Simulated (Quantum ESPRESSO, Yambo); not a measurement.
# A GW chain in Yambo: MoS2 (2H monolayer), part 2 of 3

Wanted: ground state, empty states, screening and self-energy for MoS2 (2H monolayer).

Quantum ESPRESSO 7.5 and Yambo 5.3.0; PBE and many-body steps on it, plane waves. Known limits of the many-body steps: not at the basis limit; no spin-orbit coupling.

So far. Step 3 (Ground state): The gap is indirect, with the least direct gap 0.018 eV higher.

**4. Bands along the symmetry lines**

Level of this step: DFT, PBE, plane waves, norm-conserving pseudopotentials (Quantum ESPRESSO).

Levels along a band path, at the cheap level, show where the edges lie and whether the meshes to come will hold them.

Input file pw.in:

```
&control
  calculation = 'bands'
  prefix = 'x'
  outdir = 'o'
  pseudo_dir = 'pseudo'
/
&system
  ibrav = 0
  nat = 3
  ntyp = 2
  ecutwfc = 72.0
  nbnd = 19
  force_symmorphic = .true.
/
&electrons
  conv_thr = 1e-9
  electron_maxstep = 80
  diago_full_acc = .true.
  diago_thr_init = 5e-6
/
ATOMIC_SPECIES
  Mo 95.95 Mo.upf
  S 32.06 S.upf
CELL_PARAMETERS angstrom
  3.1851871491 0.0000000002 0.0000000000
  -1.5925935747 2.7584529868 0.0000000000
  0.0000000000 0.0000000000 16.0000000000
ATOMIC_POSITIONS crystal
  Mo 0.3333333333 0.6666666667 0.5000000000
  S 0.6666666667 0.3333333333 0.5976878827
  S 0.6666666667 0.3333333333 0.4023121173
K_POINTS crystal
  25
  0.00000000 0.00000000 0.00000000 1
  0.06250000 0.00000000 0.00000000 1
  0.12500000 0.00000000 0.00000000 1
  0.18750000 0.00000000 0.00000000 1
  0.25000000 0.00000000 0.00000000 1
  0.31250000 0.00000000 0.00000000 1
  0.37500000 0.00000000 0.00000000 1
  0.43750000 0.00000000 0.00000000 1
  0.50000000 0.00000000 0.00000000 1
  0.47916667 0.04166667 0.00000000 1
  0.45833333 0.08333333 0.00000000 1
  0.43750000 0.12500000 0.00000000 1
  0.41666666 0.16666666 0.00000000 1
  0.39583333 0.20833333 0.00000000 1
  0.37500000 0.25000000 0.00000000 1
  0.35416666 0.29166666 0.00000000 1
  0.33333333 0.33333333 0.00000000 1
  0.29166666 0.29166666 0.00000000 1
  0.25000000 0.25000000 0.00000000 1
  0.20833333 0.20833333 0.00000000 1
  0.16666666 0.16666666 0.00000000 1
  0.12500000 0.12500000 0.00000000 1
  0.08333333 0.08333333 0.00000000 1
  0.04166667 0.04166667 0.00000000 1
  0.00000000 0.00000000 0.00000000 1
```

Command:

```
> OMP_NUM_THREADS=1 mpirun -n 8 pw.x -nk 8 -in pw.in > pw.out
```

What it wrote:

```text
[banner, memory and clock lines left out]
Program PWSCF v.7.5 starts

     Atomic positions and unit cell read from directory:
     o/x.save/

     Message from routine setup:
     using ibrav=0 with symmetry is DISCOURAGED, use correct ibrav instead

     G-vector sticks info

     bravais-lattice index     =            0
     lattice parameter (alat)  =       6.0191  a.u.
     unit-cell volume          =     948.6743 (a.u.)^3
     number of atoms/cell      =            3
     number of atomic types    =            2
     number of electrons       =        26.00
     number of Kohn-Sham states=           19
     kinetic-energy cutoff     =      72.0000  Ry
     charge density cutoff     =     288.0000  Ry
     Exchange-correlation= PBE
                           (   1   4   3   4   0   0   0)

     celldm(1)=   6.019131  celldm(2)=   0.000000  celldm(3)=   0.000000
     celldm(4)=   0.000000  celldm(5)=   0.000000  celldm(6)=   0.000000

     crystal axes: (cart. coord. in units of alat)
               a(1) = (   1.000000   0.000000   0.000000 )
               a(2) = (  -0.500000   0.866025   0.000000 )
               a(3) = (   0.000000   0.000000   5.023253 )

     reciprocal axes: (cart. coord. in units 2 pi/alat)
               b(1) = (  1.000000  0.577350 -0.000000 )
               b(2) = ( -0.000000  1.154701  0.000000 )
               b(3) = (  0.000000 -0.000000  0.199074 )
     Pseudo is Norm-conserving + core correction, Zval = 14.0
     Generated using ONCVPSP code by D. R. Hamann
     Using radial grid of 1640 points,  6 beta functions with:
     Pseudo is Norm-conserving + core correction, Zval =  6.0
     Generated using ONCVPSP code by D. R. Hamann
     Using radial grid of 1146 points,  6 beta functions with:
     Mo               14.00    95.95000     Mo( 1.00)
     S                 6.00    32.06000     S ( 1.00)

     12 Sym. Ops. (no inversion) found

   Cartesian axes

     site n.     atom                  positions (alat units)
         1        Mo     tau(   1) = (  -0.0000000   0.5773503   2.5116264  )
         2        S      tau(   2) = (   0.5000000   0.2886751   3.0023373  )
         3        S      tau(   3) = (   0.5000000   0.2886751   2.0209154  )

     number of k points=    25
                       cart. coord. in units 2pi/alat
        k(    1) = (   0.0000000   0.0000000   0.0000000), wk =   0.0800000
        k(    2) = (   0.0625000   0.0360844   0.0000000), wk =   0.0800000
        k(    3) = (   0.1250000   0.0721688   0.0000000), wk =   0.0800000
[...]
[... 13 further rows ...]
        k(   24) = (   0.0416667   0.0721688   0.0000000), wk =   0.0800000
        k(   25) = (   0.0000000   0.0000000   0.0000000), wk =   0.0800000

     Dense  grid:    78259 G-vectors     FFT dimensions: (  36,  36, 180)

     The potential is recalculated from file :
     o/x.save/charge-density

     Starting wfcs are   18 randomized atomic wfcs +    1 random wfcs

     Band Structure Calculation

     End of band structure calculation

          k = 0.0000 0.0000 0.0000 (  9735 PWs)   bands (ev):

   -60.6250 -34.7610 -34.5547 -34.5547 -13.8097 -12.5097  -5.3277  -2.3418
    -2.3418  -1.4985  -1.2395  -1.2395   0.2653   3.0177   3.0177   3.2627
     3.2627   5.6114   6.0381

          k = 0.0625 0.0361 0.0000 (  9744 PWs)   bands (ev):

   -60.6236 -34.7582 -34.5691 -34.5580 -13.7522 -12.4859  -5.2611  -2.4737
[...]
3.1963   5.7183   6.1137

          k = 0.1250 0.0722 0.0000 (  9746 PWs)   bands (ev):

[...]
3.3858   5.9766   6.3355

[...]
k = 0.0417 0.0722 0.0000 (  9735 PWs)   bands (ev):

[...]
3.1734   5.7506   6.1387

          k = 0.0000 0.0000 0.0000 (  9735 PWs)   bands (ev):

   -60.6250 -34.7610 -34.5547 -34.5547 -13.8097 -12.5097  -5.3277  -2.3418
    -2.3418  -1.4985  -1.2395  -1.2395   0.2653   3.0177   3.0177   3.2627
     3.2627   5.6114   6.0381

     XML data file, pseudopotentials, collected wavefunctions
```

Elapsed: 4.9 s, on 8 MPI ranks of Arm Neoverse V2, shared host; peak memory 0.68 GiB; 38 s of CPU time.

Numbers from this step:

* gap: 1.657 eV
* k of the valence top: 0, 0, 0
* k of the conduction bottom: 0.3333, 0.3333, 0
* least direct gap: 1.676 eV

The gap is 1.657 eV, as in the run before at this level.

Electronic bands along the path, in eV, zero at the top of the highest filled band:

```csv
point,band 10,band 11,band 12,band 13,band 14,band 15,band 16,band 17
Γ,-1.76,-1.50,-1.50,0.00,2.75,2.75,3.00,3.00
halfway,-2.48,-1.79,-1.32,-0.72,2.17,2.35,2.89,3.76
M,-3.16,-1.86,-0.98,-0.63,2.23,2.74,3.86,4.29
halfway,-3.12,-2.35,-1.88,-0.32,2.12,3.02,3.49,4.37
K,-3.55,-2.86,-2.15,-0.02,1.66,3.06,3.53,4.84
halfway,-3.17,-1.97,-1.04,-0.78,1.93,2.47,2.66,4.15
Γ,-1.76,-1.50,-1.50,0.00,2.75,2.75,3.00,3.00
```

**5. Empty states on the mesh, 6×6×1 mesh, 65 bands**

The sums over transitions need many empty states on a uniform mesh; this step solves for them.

Input file pw.in:

```
&control
  calculation = 'nscf'
  prefix = 'x'
  outdir = 'o'
  pseudo_dir = 'pseudo'
/
&system
  ibrav = 0
  nat = 3
  ntyp = 2
  ecutwfc = 72.0
  nbnd = 65
  force_symmorphic = .true.
/
&electrons
  conv_thr = 1e-9
  electron_maxstep = 80
  diago_full_acc = .true.
  diago_thr_init = 5e-6
/
ATOMIC_SPECIES
  Mo 95.95 Mo.upf
  S 32.06 S.upf
CELL_PARAMETERS angstrom
  3.1851871491 0.0000000002 0.0000000000
  -1.5925935747 2.7584529868 0.0000000000
  0.0000000000 0.0000000000 16.0000000000
ATOMIC_POSITIONS crystal
  Mo 0.3333333333 0.6666666667 0.5000000000
  S 0.6666666667 0.3333333333 0.5976878827
  S 0.6666666667 0.3333333333 0.4023121173
K_POINTS automatic
  6 6 1 0 0 0
```

Command:

```
> OMP_NUM_THREADS=1 mpirun -n 8 pw.x -nk 4 -in pw.in > pw.out
```

What it wrote:

```text
[banner, memory and clock lines left out]
Program PWSCF v.7.5 starts

     Atomic positions and unit cell read from directory:
     o/x.save/

     Message from routine setup:
     using ibrav=0 with symmetry is DISCOURAGED, use correct ibrav instead

     bravais-lattice index     =            0
     lattice parameter (alat)  =       6.0191  a.u.
     unit-cell volume          =     948.6743 (a.u.)^3
     number of atoms/cell      =            3
     number of atomic types    =            2
     number of electrons       =        26.00
     number of Kohn-Sham states=           65
     kinetic-energy cutoff     =      72.0000  Ry
     charge density cutoff     =     288.0000  Ry
     Exchange-correlation= PBE
                           (   1   4   3   4   0   0   0)

     celldm(1)=   6.019131  celldm(2)=   0.000000  celldm(3)=   0.000000
     celldm(4)=   0.000000  celldm(5)=   0.000000  celldm(6)=   0.000000

     crystal axes: (cart. coord. in units of alat)
               a(1) = (   1.000000   0.000000   0.000000 )
               a(2) = (  -0.500000   0.866025   0.000000 )
               a(3) = (   0.000000   0.000000   5.023253 )

     reciprocal axes: (cart. coord. in units 2 pi/alat)
               b(1) = (  1.000000  0.577350 -0.000000 )
               b(2) = ( -0.000000  1.154701  0.000000 )
               b(3) = (  0.000000 -0.000000  0.199074 )
     Pseudo is Norm-conserving + core correction, Zval = 14.0
     Generated using ONCVPSP code by D. R. Hamann
     Using radial grid of 1640 points,  6 beta functions with:
     Pseudo is Norm-conserving + core correction, Zval =  6.0
     Generated using ONCVPSP code by D. R. Hamann
     Using radial grid of 1146 points,  6 beta functions with:
     Mo               14.00    95.95000     Mo( 1.00)
     S                 6.00    32.06000     S ( 1.00)

     12 Sym. Ops. (no inversion) found

   Cartesian axes

     site n.     atom                  positions (alat units)
         1        Mo     tau(   1) = (  -0.0000000   0.5773503   2.5116264  )
         2        S      tau(   2) = (   0.5000000   0.2886751   3.0023373  )
         3        S      tau(   3) = (   0.5000000   0.2886751   2.0209154  )

     number of k points=     7
                       cart. coord. in units 2pi/alat
        k(    1) = (   0.0000000   0.0000000   0.0000000), wk =   0.0555556
        k(    2) = (  -0.0000000   0.1924501   0.0000000), wk =   0.3333333
        k(    3) = (  -0.0000000   0.3849002   0.0000000), wk =   0.3333333
        k(    4) = (   0.0000000  -0.5773503   0.0000000), wk =   0.1666667
        k(    5) = (   0.1666667   0.2886751   0.0000000), wk =   0.3333333
        k(    6) = (   0.1666667   0.4811252   0.0000000), wk =   0.6666667
        k(    7) = (   0.3333333   0.5773503   0.0000000), wk =   0.1111111

     Dense  grid:    78259 G-vectors     FFT dimensions: (  36,  36, 180)

     The potential is recalculated from file :
     o/x.save/charge-density

     Starting wfcs are   18 randomized atomic wfcs +   47 random wfcs

     Band Structure Calculation

     End of band structure calculation

          k = 0.0000 0.0000 0.0000 (  9735 PWs)   bands (ev):

   -60.6250 -34.7610 -34.5547 -34.5547 -13.8097 -12.5097  -5.3277  -2.3418
    -2.3418  -1.4986  -1.2395  -1.2395   0.2653   3.0177   3.0177   3.2627
     3.2627   5.6114   6.0380   6.4922   7.3931   9.1858   9.2855  10.7982
[...]
27.8811

          k =-0.0000 0.1925 0.0000 (  9742 PWs)   bands (ev):

[...]
29.4691

          k =-0.0000 0.3849 0.0000 (  9806 PWs)   bands (ev):

[...]
22.4930  23.7089  23.8251  23.9900  24.4341  24.8247  24.8695  25.9108
    26.1224  26.7360  26.7833  27.2192  27.3668  28.0212  28.6856  28.8619
    28.9903

          k = 0.0000-0.5774 0.0000 (  9802 PWs)   bands (ev):

     [... further k-points ...]

     highest occupied, lowest unoccupied level (ev):     0.2653    1.9226

     XML data file, pseudopotentials, collected wavefunctions
```

Elapsed: 6.8 s, on 8 MPI ranks; peak memory 0.64 GiB.

This step gave:

```yaml
gap: 1.657 eV
k_of_the_valence_top: 0, 0, 0
k_of_the_conduction_bottom: 0.3333, 0.3333, 0
least_direct_gap: 1.676 eV
k_points_computed: 7
lowest_point_of_the_top_converged_band_above_the_valence_top: 27.62 eV
```

On this mesh the gap is 1.657 eV.

**6. Conversion and set-up**

This step: Yambo 5.3.0; conversion and set-up on PBE, plane waves, norm-conserving pseudopotentials.

The states are converted to the many-body program's format and the q mesh is built.

Command:

```
> (cd o/x.save; p2y > p2y.log; mv SAVE ../..); yambo > setup.log
```

What it wrote:

```text
 Yambo, version 5.3.0

 [02] CORE Variables Setup
 =========================

  [02.01] Unit cells
  ==================

  Cell kind             :  HCP
  Atoms in the cell     :  Mo  S
  number of Mo atoms    :  1
  number of S  atoms    :  2

  List of atomic masses
  Mass of Mo    :  95.95000
  Mass of S     :  32.06000

  List of atomic coordinates    : [cc]
  Mo1       : -0.48993E-09   3.4751       15.118      order 1
  S1       :   3.00957   1.73757  18.07146  order 2
  S2       :   3.00957   1.73757  12.16416  order 3

  Alat factors          :   6.01913   5.21272  30.23562 [a.u.]
  Direct lattice volume :  948.6743 [a.u.]
  Direct lattice vectors:  A[ 1 ]  A[ 2 ]  A[ 3 ]
   A[ 1 ]:   1.0000      0.72504E-10   0.0000      [iru]
    6.0191      0.37795E-09   0.0000      [cc]
   A[ 2 ]: -0.500000  1.000000  0.000000  [iru]
  -3.009566  5.212721  0.000000  [cc]
   A[ 3 ]:  0.000000  0.000000  1.000000  [iru]
    0.00000   0.00000  30.23562  [cc]

  Recip. lattice volume :  0.261470 [a.u.]
  Recip. lattice vectors:  B[ 1 ]  B[ 2 ]  B[ 3 ]
   B[ 1 ]:  1.000000  0.500000  0.000000  [iku]
   1.043869  0.602678 -0.000000  [cc]
   B[ 2 ]: -0.72504E-10   1.0000       0.0000      [iku]
  -0.75685E-10   1.2054       0.0000      [cc]
   B[ 3 ]:  0.000000  0.000000  1.000000  [iku]
   0.000000 -0.000000  0.207807  [cc]

  [02.02] Symmetries
  ==================

  Inversion symmetry    : yes
  Spatial inversion     : no
  Inversion index       :  13
  K-space Time-reversal : yes
  Magnetic symmetries   : no
  Time-reversal derived K-space symmetries:  13  24
  Group table correct   : yes
  Symmetries units      :  [cc]

   [S  1]:   1.0000     -0.22140E-25   0.0000     -0.69641E-16   1.0000       0.0000       0.0000       0.0000       1.0000
   [S  2]:  -1.0000     -0.12558E-09   0.0000     -0.10876E-09   1.0000       0.0000       0.0000       0.0000      -1.0000
   [S  3]: -0.500000  0.866025  0.000000 -0.866025 -0.500000  0.000000  0.000000  0.000000  1.000000
[...]
[S  9]: -0.500000 -0.866025  0.000000  0.866025 -0.500000  0.000000  0.000000  0.000000 -1.000000
   [S 10]: -0.500000  0.866025  0.000000 -0.866025 -0.500000  0.000000  0.000000  0.000000 -1.000000
     [... 12 further rows ...]
   [S*23]: -0.500000 -0.866025 -0.000000 -0.866025  0.500000 -0.000000 -0.000000 -0.000000 -1.000000
   [S*24]: -0.500000  0.866025 -0.000000  0.866025  0.500000 -0.000000 -0.000000 -0.000000 -1.000000

  [02.03] Reciprocal space
  ========================

  nG shells         :   3782
  nG charge         :   78259
  nG WFs            :  12091
  nC WFs            :   9806
  G-vecs. in first 80 shells:  [ Number ]
    1   3   5   7   9  11  17  29  31
    43   55   57   69   81   83   95   97  109
   121  123  129  141  153  165  177  189  191
[...]
767   779   791   803   815   839   851   863
  ...
  Shell energy in first 80 shells:  [ mHa ]
[...]
K/Q-points units:
  rlu = crystal or reduced units; cc = cartesian coordinates; iku = interal k-units

  K [1]          [rlu]:  0.000000  0.000000  0.000000
         WF components:   9735
  K [2]          [rlu]: -0.39630E-26  0.16667       0.0000
         WF components:   9742
  K [3]          [rlu]:  0.49987E-26  0.33333       0.0000
         WF components:   9806
  K [4]          [rlu]:  0.41798E-27 -0.50000       0.0000
         WF components:   9802
  K [5]          [rlu]:  0.166667  0.166667  0.000000
         WF components:   9798
  K [6]          [rlu]:  0.166667  0.333333  0.000000
         WF components:   9798
  K [7]          [rlu]:  0.333333  0.333333  0.000000
         WF components:   9804

  [02.05] Energies & Occupations
  ==============================

  [X] === General ===
  [X] Electronic Temperature                        :  0.000000  0.000000 [eV K]
  [X] Bosonic    Temperature                        :  0.000000  0.000000 [eV K]
  [X] Finite Temperature mode                       : no
  [X] El. density                                   :  0.18495E+24 [cm-3]
  [X] Fermi Level                                   :  0.265298 [eV]

  [X] === Gaps and Widths ===
  [X] Conduction Band Min                           :  1.657324 [eV]
  [X] Valence Band Max                              :  0.000000 [eV]
  [X] Filled Bands                                  :  13
  [X] Empty Bands                                   :   14   65
  [X] Direct Gap                                    :  1.675645 [eV]
  [X] Direct Gap localized at k                     :   7
  [X] Indirect Gap                                  :  1.657324 [eV]
  [X] Indirect Gap between kpts                     :   1   7
  [X] Last valence band width                       :  0.962497 [eV]
  [X] 1st conduction band width                     :  1.095037 [eV]

  E @ K [1]:  [eV]
  -60.89029 -35.02629 -34.82001 -34.82001 -14.07504 -12.77495  -5.59297  -2.60712
[...]
occ @ K [1]
[...]
E @ K [2]:  [eV]
[...]
occ @ K [2]
[...]
E @ K [3]:  [eV]
[...]
occ @ K [3]
[...]
E @ K [4]:  [eV]
[...]
occ @ K [4]
[...]
E @ K [5]:  [eV]
[...]
occ @ K [5]
[...]
E @ K [6]:  [eV]
[...]
occ @ K [6]
[...]
E @ K [7]:  [eV]
[...]
occ @ K [7]
[...]
0.000000  0.000000  0.000000  0.000000  0.000000  0.000000  0.000000  0.000000
   0.000000  0.000000  0.000000  0.000000  0.000000  0.000000  0.000000  0.000000

 [03] Transferred momenta grid and indexing
 ==========================================

 IBZ Q-points                                      :   7
 BZ  Q-points                                      :   36

 K/Q-points units:
 rlu = crystal or reduced units; cc = cartesian coordinates; iku = interal k-units

 Q [1]          [rlu]:  0.000000  0.000000  0.000000
 Q [2]          [rlu]: -0.13403E-16  0.16667       0.0000
 Q [3]          [rlu]: -0.26805E-16  0.33333       0.0000
 Q [4]          [rlu]:  0.40208E-16 -0.50000       0.0000
 Q [5]          [rlu]:  0.166667  0.166667  0.000000
 Q [6]          [rlu]:  0.166667  0.333333  0.000000
 Q [7]          [rlu]:  0.333333  0.333333  0.000000

  [03.01] X indexes
  =================

   [03.01.01] Sigma indexes
   ========================

 [06] Game Over & Game summary
```

(Continued in part 3 of 3.)

[Paths, hosts, dates, memory and timing lines, banners, echoed tables and standing remarks are left out of the program output.]

[Logs are printed without paths, hosts, clocks, repeated set-up lines and the standing remarks that a program may print on its own settings, such as how far it seeks lower states.]

[Runs of the session that timed out or met a known fault of the program may be left out.]

[Hosts, paths, dates, database ids (printed as entryN), source tags and the programs' standing remarks are cut or masked in the printed files.]
